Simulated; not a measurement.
# λ, α²F and ρ(T) of Ac (Fm-3m)

Wanted: the electron–phonon coupling λ, α²F(ω) and the phonon-limited resistivity of Ac (Fm-3m), on meshes from cheap to dear.

Main program and level: unnamed code; DFT PBEsol, scalar-relativistic, plane waves, PAW.

Most raw output is cut from this account.

## Step 1: Starting point

Symmetry: Fm-3m, No. 225, cubic system. Conventional cell: a = 5.311 Å, b = 5.311 Å, c = 5.311 Å, α = 90.00°, β = 90.00°, γ = 90.00°. Nearest to Ac lie 12 Ac at 3.76 Å.

## Step 2: Single point at the fixed cell

The cubic cell is held at the measured volume, so this step is a single point, with the mesh and smearing of its input.

Contents of input.yaml:

```yaml
crystal:
  lattice:
    - [0.0, 2.6555, 2.6555]
    - [2.6555, 0.0, 2.6555]
    - [2.6555, 2.6555, 0.0]
  atoms:
    - { symbol: Ac, position: [0.0, 0.0, 0.0] }
kpoints:
  mp_grid: { grid: [10, 10, 10] }
hamiltonian:
  xc: pbesol
scf:
  occupations: { method: gaussian, width: 0.1 }
output:
  forces: true
  stress: true
  eigenvalues: true
  write_density: true
  write_potential: true
  elf: true
  volumetric_format: npy
```

Command:

```bash
$ dft run input.yaml --threads 4 --pin off --max-ram 10240MiB --backend cpu --events-out ev --progress --plain --runs-dir out
```

Elapsed: 0.94 s, on 4 threads of Arm Neoverse V2, shared host; peak memory 0.4 GiB; 3.2 s of CPU time.

This step gave:

* pressure: 4.001 GPa
* volume per atom: 37.45 Å³
* metallic on mesh: yes
* gap on the k-mesh: 0 eV

Electrostatic potential energy in the ac plane of the conventional cell at fractional y = 0.000, with atoms of Ac within 0.2 Å of it. With pseudopotentials it is smooth inside the atoms' cores, unlike the true potential.

Values in eV, 14 rows by 15 columns, each cell a mean:
```
 -27 -115  -35    2   12   16   18   18   18   17   15    8  -10  -93  -71
 -96  -52   -8    7   14   16   17   17   17   17   15   11    0  -25  -83
  -9   -2    6   12   14   15   15   14   14   15   15   14    9    2   -6
  10   11   13   14   14   11    7    4    6    9   13   14   14   12   10
  16   16   16   14   10    1  -15  -34  -26   -6    6   13   15   16   16
  18   18   16   13    4  -19  -98 -100 -110  -52   -4   10   15   17   18
  19   18   16   12    0  -49  -96   11  -30 -105  -12    8   15   17   18
  18   18   16   12    1  -38 -114  -27  -73  -89   -9    8   15   17   18
  17   17   16   14    7   -8  -55  -97  -81  -24    1   11   15   17   17
  14   15   15   14   12    6   -2   -9   -6    2   10   14   15   15   14
   4    7   11   14   14   13   11   10   10   12   14   14   12    9    5
 -34  -15    1   10   14   16   16   16   16   16   15   13    6   -6  -26
-101  -94  -18    5   13   16   18   18   18   17   15   10   -4  -53 -111
   9  -99  -47    0   12   16   18   19   18   17   15    7  -13 -109  -23
```
Columns run along a (5.3 Å; values clipped at the 3rd and 97th percentile), rows up along c (5.3 Å), edges of the conventional cell, whose origin can differ from the input's. Atoms in or near the plane, at fractional coordinates: Ac at (0.00, 0.00), Ac at (0.50, 0.50).

Valence density in the ac plane of the conventional cell at fractional y = 0.000, with atoms of Ac within 0.2 Å of it. It is the smooth field of the valence electrons, not physical close to the nuclei.

Values in e/Å³, 14 rows by 15 columns, each cell a mean:
```
11  7  2  0  0  0  0  0  0  0  0  0  1  4  9
 4  2  1  0  0  0  0  0  0  0  0  0  1  1  4
 1  1  0  0  0  0  0  0  0  0  0  0  0  0  1
 0  0  0  0  0  0  0  0  0  0  0  0  0  0  0
 0  0  0  0  0  1  1  2  1  1  0  0  0  0  0
 0  0  0  0  0  1  4  8  6  2  1  0  0  0  0
 0  0  0  0  1  2  9 19 11  5  1  0  0  0  0
 0  0  0  0  1  2  7 11 10  4  1  0  0  0  0
 0  0  0  0  0  1  2  4  3  1  1  0  0  0  0
 0  0  0  0  0  0  1  1  1  0  0  0  0  0  0
 0  0  0  0  0  0  0  0  0  0  0  0  0  0  0
 2  1  1  0  0  0  0  0  0  0  0  0  0  1  1
 8  4  1  0  0  0  0  0  0  0  0  0  1  2  7
19  8  2  1  0  0  0  0  0  0  0  0  1  5 11
```
Columns run along a (5.3 Å), rows up along c (5.3 Å), edges of the conventional cell, whose origin can differ from the input's. Atoms in or near the plane, at fractional coordinates: Ac at (0.00, 0.00), Ac at (0.50, 0.50).

ELF in the ac plane of the conventional cell at fractional y = 0.000, with atoms of Ac within 0.2 Å of it. It is the smooth field of the valence electrons, not physical close to the nuclei.

Ten even steps from '0' (0.02) to '9' (0.64), each cell a mean:
```
159734687535982
799523555433798
985322333222479
432223566422234
333247999853233
653369845984356
874389301795358
864379512895357
543259978973345
332235899742223
653222344322246
997423333322599
479633566534895
039734788535970
```
Columns run along a (5.3 Å), rows up along c (5.3 Å), edges of the conventional cell, whose origin can differ from the input's. Atoms in or near the plane, at fractional coordinates: Ac at (0.00, 0.00), Ac at (0.50, 0.50).

## Step 3: Single point at the fixed cell

Changes to input.yaml since step 2:

```diff
@@ -12,3 +12,3 @@
 scf:
-  occupations: { method: gaussian, width: 0.1 }
+  occupations: { method: methfessel_paxton, width: 0.2 }
 output:
```

Elapsed: 0.94 s, on 4 threads; peak memory 0.4 GiB; 3.2 s of CPU time.

This step gave:

- pressure: 3.970 GPa

Valence density in the ac plane of the conventional cell at fractional y = 0.000, with atoms of Ac within 0.2 Å of it. It is the smooth field of the valence electrons, not physical close to the nuclei.

Ten steps, logarithmic in the rise over the least value, from '0' (0 e/Å³) to '9' (19 e/Å³), each cell a mean:
```
874200000001368
653100000001246
321000000000123
100000121100001
000012444310000
000024687531000
000025898631000
000024788631000
000013566420000
000001233210000
210000011000011
432100000000134
764200000001357
985200000001368
```
Columns run along a (5.3 Å), rows up along c (5.3 Å), edges of the conventional cell, whose origin can differ from the input's. Atoms in or near the plane, at fractional coordinates: Ac at (0.00, 0.00), Ac at (0.50, 0.50).

ELF in the ac plane of the conventional cell at fractional y = 0.000, with atoms of Ac within 0.2 Å of it. It is the smooth field of the valence electrons, not physical close to the nuclei.

Ten even steps from '_' (0.02) to '@' (0.64), each cell a mean:
```
..++@@##--==**%%##++--++@@%%::
##@@@@++::--++++++==----##@@%%
@@%%++--::::------::::::==##@@
==--::::::--++****==::::::--==
------::==##@@@@@@%%++--::----
****----**@@%%==++@@%%==--++**
%%##==--%%@@--__..##@@++--++%%
%%**==--##@@++..::%%@@++--++##
++==--::++@@@@##%%@@##----==++
----::::--++%%@@@@##==::::::--
**++--::::::--====--::::::==**
@@@@##==::----------::::++@@@@
==##@@**----++****++--==%%@@++
__--@@##--==##%%%%++--++@@##__
```
Columns run along a (5.3 Å), rows up along c (5.3 Å), edges of the conventional cell, whose origin can differ from the input's. Atoms in or near the plane, at fractional coordinates: Ac at (0.00, 0.00), Ac at (0.50, 0.50).

Electrostatic potential energy in the ac plane of the conventional cell at fractional y = 0.000, with atoms of Ac within 0.2 Å of it. With pseudopotentials it is smooth inside the atoms' cores, unlike the true potential.

Ten even steps from '0' (-115 eV) to '9' (19 eV), each cell a mean:
```
605899999999713
147999999999862
789999999999988
999999989999999
999998766899999
999987110489999
999984196079999
999985063179999
999997412689999
999999878899999
899999999999999
678999999999986
017899999999840
915899999999706
```
Columns run along a (5.3 Å; values clipped at the 3rd and 97th percentile), rows up along c (5.3 Å), edges of the conventional cell, whose origin can differ from the input's. Atoms in or near the plane, at fractional coordinates: Ac at (0.00, 0.00), Ac at (0.50, 0.50).

Against step 2 (now occupations Methfessel-Paxton and smearing width 0.2 eV), the free energy moves by +4.7 meV an atom.

## Step 4: Lattice stability: q 2×2×2, k 6×6×6

Before any scattering is computed, the phonons show whether the structure is a minimum.

input.yaml, the sections that differ from step 3:

```yaml
kpoints:
  mp_grid: { grid: [6, 6, 6] }
output:
  eigenvalues: true
phonons:
  method: dfpt
  qmesh: [2, 2, 2]
  temperatures: { t_max: 400, t_step: 50 }
  qpath:
    path:
      - [[0.0, 0.0, 0.0], [0.5, 0.0, 0.5], [0.625, 0.25, 0.625]]
      - [[0.375, 0.375, 0.75], [0.0, 0.0, 0.0], [0.5, 0.5, 0.5], [0.5, 0.25, 0.75], [0.5, 0.0, 0.5]]
    npoints: 10
  masses: [{ species: Ac, mass: 227.028 }]
# crystal, hamiltonian, scf: as in step 3
```

The job ended after 5.5 s (4 threads; peak memory 0.66 GiB).

This step gave:

```yaml
zero_point_energy: 0.01144 eV/cell
share_of_imaginary_modes_in_the_plain_interpolation_between_solved_wavevectors: 0
highest_frequency_solved_or_plainly_interpolated: 85.8 cm⁻¹
debye_temperature_second_moment: 118 K
```

Solved on the 2×2×2 mesh alone; all other wavevectors are interpolated. The phonon branches at the labelled points (cm⁻¹):

```csv
point,branch 1,branch 2,branch 3
Γ,0,0,0
halfway,50,50,54
X,81,81,86
halfway,79,80,84
U,72,79,79
jump to K,72,79,79
halfway,38,48,57
Γ,0,0,0
halfway,31,31,50
L,44,44,71
halfway,60,64,76
W,76,79,79
halfway,78,79,83
X,81,81,86
```

Lowest modes at the softest wavevector of the mesh. Modes at q = (0.000, 0.000, 0.500):

```csv
mode,frequency (cm⁻¹)
1,43.8
2,43.8
3,70.6
```

Displacements in mode 2 (43.8 cm⁻¹), the largest set to 1, in the home cell:
```
Ac1 -0.36  1.00  0.64
```

Displacements in mode 3 (70.6 cm⁻¹), the largest set to 1, in the home cell:
```
Ac1 -1.00 -1.00  1.00
```

Among the solved wavevectors the lowest mode, translations apart, is 43.8 cm⁻¹, so these are real on this k mesh.

## Step 5: Electron–phonon run: q 2×2×2, k 6×6×6, scattering 8×8×8

The cheapest meshes give a first estimate and the cost of a run.

Changes to input.yaml since step 4:

```diff
@@ -24,2 +24,7 @@
     npoints: 10
+  electrical_resistivity:
+    mesh: [8, 8, 8]
+    temperatures: [20.0, 50.0, 77.0, 100.0, 150.0, 200.0, 300.0, 400.0]
+  superconductivity: { mesh: [8, 8, 8], eliashberg_equations: false }
+  electron_occupations: "off"
   masses: [{ species: Ac, mass: 227.028 }]
```

It took 10 s on 4 threads; peak memory 0.66 GiB; 36 s of CPU time.

Numbers from this step:

```
resistivity at 300 K                 : 29.12 μΩ cm
coupling constant λ                  : 1.088
density of states at the Fermi level : 0.85 states/eV a spin and cell
log mean phonon energy ħω_log        : 7.327 meV
transport coupling constant λ_tr     : 1.041, 1.041, 1.041 (xx, yy, zz)
Drude plasma energy                  : 6.531, 6.531, 6.531 eV (xx, yy, zz)
resistivity times mean free path     : 7.157, 7.157, 7.157 × 10⁻¹⁶ Ω m² (xx, yy, zz)
second-moment phonon energy ħω₂      : 7.834 meV
coupling λ by branch                 : 0.364, 0.369, 0.355 (branches by rank of frequency)
```

Some points of the scattering mesh along the symmetry lines, up to three branches each (those of largest λ), at most 39 rows; the frequencies are those of the scattering step, which can differ from the solved and plainly interpolated ones; single rows converge slowly. Mode couplings:

```csv
q1,q2,q3,branch,ħω (meV),λ_q,half width (meV)
0.125,0,0.125,1,3.02,0.258,0.0063
0.125,0,0.125,2,3.02,0.258,0.0063
0.125,0,0.125,3,3.32,0.459,0.0135
0.25,0,0.25,1,6.25,0.163,0.017
0.25,0,0.25,2,6.25,0.163,0.017
0.25,0,0.25,3,6.74,0.512,0.0622
0.375,0,0.375,1,8.94,0.197,0.0421
0.375,0,0.375,2,8.94,0.197,0.0421
0.375,0,0.375,3,9.54,0.394,0.0958
0.5,0,0.5,1,10.01,0.362,0.0969
0.5,0,0.5,2,10.01,0.362,0.0969
0.5,0,0.5,3,10.63,0.175,0.0527
0.625,0.25,0.625,1,8.99,0.378,0.0814
0.625,0.25,0.625,2,9.82,0.252,0.0649
0.625,0.25,0.625,3,9.82,0.6,0.154
0.375,0.375,0.75,1,8.99,0.378,0.0814
0.375,0.375,0.75,2,9.82,0.252,0.0649
0.375,0.375,0.75,3,9.82,0.6,0.154
0.25,0.25,0.5,1,6.37,0.284,0.0307
0.25,0.25,0.5,2,7.5,0.291,0.0438
0.25,0.25,0.5,3,8.48,0.447,0.0859
0.125,0.125,0.25,1,3.15,0.393,0.0104
0.125,0.125,0.25,2,4.05,0.292,0.0128
0.125,0.125,0.25,3,5.06,0.285,0.0194
0.125,0.125,0.125,1,2.08,0.392,0.00452
0.125,0.125,0.125,2,2.08,0.392,0.00452
0.125,0.125,0.125,3,3.35,0.33,0.00987
0.25,0.25,0.25,1,3.84,0.324,0.0128
0.25,0.25,0.25,2,3.84,0.324,0.0128
0.25,0.25,0.25,3,6.19,0.25,0.0255
0.375,0.375,0.375,1,5.02,0.536,0.036
0.375,0.375,0.375,2,5.02,0.536,0.036
0.375,0.375,0.375,3,8.08,0.35,0.061
0.5,0.5,0.5,1,5.43,1.08,0.0853
0.5,0.5,0.5,2,5.43,1.08,0.0853
0.5,0.5,0.5,3,8.75,0.38,0.0777
0.5,0.375,0.625,1,7.49,0.482,0.0722
0.5,0.375,0.625,2,7.91,0.51,0.0852
0.5,0.375,0.625,3,9.45,0.403,0.0961
```

By its own test the run is not converged in the mesh. λ = 1.09 and 29.1 μΩ cm at 300 K. The run's own test puts 67 % between its two finest meshes on the component of the resistivity at 300 K that moves most, so it is not converged.

## Step 6: Resistivity: q 2×2×2, k 8×8×8, scattering 12×12×12

The next rung changes the k mesh of the density and its response; the scattering mesh, which samples the Fermi surface.

input.yaml, the sections that differ from step 5:

```yaml
kpoints:
  mp_grid: { grid: [8, 8, 8] }
phonons:
  method: dfpt
  qmesh: [2, 2, 2]
  temperatures: { t_max: 400, t_step: 50 }
  qpath:
    path:
      - [[0.0, 0.0, 0.0], [0.5, 0.0, 0.5], [0.625, 0.25, 0.625]]
      - [[0.375, 0.375, 0.75], [0.0, 0.0, 0.0], [0.5, 0.5, 0.5], [0.5, 0.25, 0.75], [0.5, 0.0, 0.5]]
    npoints: 10
  electrical_resistivity:
    mesh: [12, 12, 12]
    temperatures: [20.0, 50.0, 77.0, 100.0, 150.0, 200.0, 300.0, 400.0]
  superconductivity: { mesh: [12, 12, 12], eliashberg_equations: false }
  masses: [{ species: Ac, mass: 227.028 }]
# crystal, hamiltonian, scf, output: as in step 5
```

Elapsed: 12 s, on 4 threads; peak memory 0.82 GiB.

The run ended with an error.

The program's message: “electrical resistivity: the mode of lowest frequency at the wavevector [0.0000, 0.0000, -0.5000] is imaginary, -29.19 cm⁻¹ (written negative): the force constants describe an unstable lattice; relax t …”

The run stops because a mode is imaginary on the scattering mesh, where no scattering rate is defined; denser k meshes, other smearings and, between solved wavevectors, finer q meshes show whether the instability is real.

## Step 7: Electron–phonon run: Fermi–Dirac smearing of 0.25 eV

A wider smearing, here an electronic temperature near 2,900 K, can hold a lattice whose soft mode comes from sharp features of the Fermi surface; what follows then describes hot electrons.

Changes to input.yaml since step 6:

```diff
@@ -12,3 +12,3 @@
 scf:
-  occupations: { method: methfessel_paxton, width: 0.2 }
+  occupations: { method: fermi_dirac, width: 0.25 }
 output:
```

Elapsed: 20 s, on 4 threads; peak memory 0.86 GiB; 71 s of CPU time.

This step gave:

| Item | Value |
| --- | --- |
| zero point energy | 0.01119 eV/cell |
| highest frequency, solved or plainly interpolated | 99.51 cm⁻¹ |
| resistivity at 300 K | 35.84 μΩ cm |
| coupling constant λ | 1.383 |
| density of states at the Fermi level | 0.8965 states/eV a spin and cell |
| log mean phonon energy ħω_log | 6.522 meV |
| transport coupling constant λ_tr | 1.303, 1.303, 1.303 (xx, yy, zz) |
| Drude plasma energy | 6.564, 6.564, 6.564 eV (xx, yy, zz) |
| resistivity times mean free path | 6.968, 6.968, 6.968 × 10⁻¹⁶ Ω m² (xx, yy, zz) |
| second-moment phonon energy ħω₂ | 7.381 meV |
| coupling λ by branch | 0.596, 0.476, 0.311 (branches by rank of frequency) |

Some points of the scattering mesh along the symmetry lines, up to three branches each (those of largest λ), at most 39 rows; the frequencies are those of the scattering step, which can differ from the solved and plainly interpolated ones; single rows converge slowly. Mode couplings:

```csv
q1,q2,q3,branch,ħω (meV),λ_q,half width (meV)
0.0833,0,0.0833,1,1.72,0.425,0.00353
0.0833,0,0.0833,2,1.72,0.425,0.00353
0.0833,0,0.0833,3,2.99,0.268,0.00676
0.1667,0,0.1667,1,3.45,0.243,0.00814
0.1667,0,0.1667,2,3.45,0.243,0.00814
0.1667,0,0.1667,3,5.86,0.315,0.0305
0.25,0,0.25,1,5.13,0.232,0.0172
0.25,0,0.25,2,5.13,0.232,0.0172
0.25,0,0.25,3,8.44,0.443,0.0888
0.3333,0,0.3333,1,6.57,0.296,0.0359
0.3333,0,0.3333,2,6.57,0.296,0.0359
0.3333,0,0.3333,3,10.51,0.555,0.173
0.4167,0,0.4167,1,7.55,0.371,0.0596
0.4167,0,0.4167,2,7.55,0.371,0.0596
0.4167,0,0.4167,3,11.87,0.347,0.138
0.5,0,0.5,1,7.9,0.53,0.0932
0.5,0,0.5,2,7.9,0.53,0.0932
0.5,0,0.5,3,12.34,0.127,0.0546
0.5833,0.1667,0.5833,1,7.51,0.557,0.0886
0.5833,0.1667,0.5833,2,8.61,0.784,0.164
0.5833,0.1667,0.5833,3,11.74,0.224,0.0868
0.25,0.25,0.5,1,4.89,0.55,0.0371
0.25,0.25,0.5,2,7.71,0.262,0.0439
0.25,0.25,0.5,3,9.74,0.393,0.105
0.0833,0.0833,0.0833,1,1.13,0.621,0.00222
0.0833,0.0833,0.0833,2,1.13,0.621,0.00222
0.0833,0.0833,0.0833,3,2.9,0.317,0.00751
0.1667,0.1667,0.1667,1,2.18,0.467,0.00624
0.1667,0.1667,0.1667,2,2.18,0.467,0.00624
0.1667,0.1667,0.1667,3,5.6,0.225,0.0199
0.25,0.25,0.25,1,3.08,0.489,0.0131
0.25,0.25,0.25,2,3.08,0.489,0.0131
0.25,0.25,0.25,3,7.92,0.23,0.0406
0.3333,0.3333,0.3333,1,3.77,0.798,0.032
0.3333,0.3333,0.3333,2,3.77,0.798,0.032
0.3333,0.3333,0.3333,3,9.7,0.337,0.0893
0.4167,0.4167,0.4167,1,4.21,1.29,0.0643
0.4167,0.4167,0.4167,2,4.21,1.29,0.0643
0.4167,0.4167,0.4167,3,10.82,0.272,0.0895
```

By its own test the run is not converged in the mesh. λ = 1.38 and 35.8 μΩ cm at 300 K, against 1.09 and 29.1 in the run with q 2×2×2, k 6×6×6, scattering 8×8×8 (+27.1 % and +23.1 %). N(E_F) moves by +5.5 % and the coupling-weighted phonon energy by -5.8 %; λ goes as N/ω², which would give +18.8 % if the matrix elements stayed. The run's own test puts 32 % between its two finest meshes on the component of the resistivity at 300 K that moves most. By the run's own test λ moves by 23 % between its two finest scattering meshes. A wide smearing, an electronic temperature of thousands of kelvin, holds the lattice stable and may only mask the instability.

## Step 8: Resistivity, another input

A variant of the input.

input.yaml, the sections that differ from step 7:

```yaml
kpoints:
  mp_grid: { grid: [6, 6, 6] }
scf:
  occupations: { method: methfessel_paxton, width: 0.2 }
  max_iter: 60
phonons:
  method: dfpt
  qmesh: [2, 2, 2]
  temperatures: { t_max: 400, t_step: 50 }
  qpath:
    path:
      - [[0.0, 0.0, 0.0], [0.5, 0.0, 0.5], [0.625, 0.25, 0.625]]
      - [[0.375, 0.375, 0.75], [0.0, 0.0, 0.0], [0.5, 0.5, 0.5], [0.5, 0.25, 0.75], [0.5, 0.0, 0.5]]
    npoints: 10
  electrical_resistivity: { mesh: [8, 8, 8], temperatures: [0.0, 300.0] }
  electron_occupations: "off"
  masses: [{ species: Ac, mass: 227.028 }]
# crystal, hamiltonian, output: as in step 7
```

Elapsed: 0.02 s, on 4 threads; peak memory 0.032 GiB.

The input was rejected at the start.

The program's message: “Error: invalid value for `phonons.electrical_resistivity.temperatures`: every temperature must be finite and > 0; got 0 K”

The change that led to it: T = [0, 300].

(Continued in part 2 of 2.)

[Logs are printed without paths, hosts, clocks, repeated set-up lines and the standing remarks that a program may print on its own settings, such as how far it seeks lower states.]

[Hosts, paths, dates, database ids (printed as entryN), source tags and the programs' standing remarks are cut or masked in the printed files.]
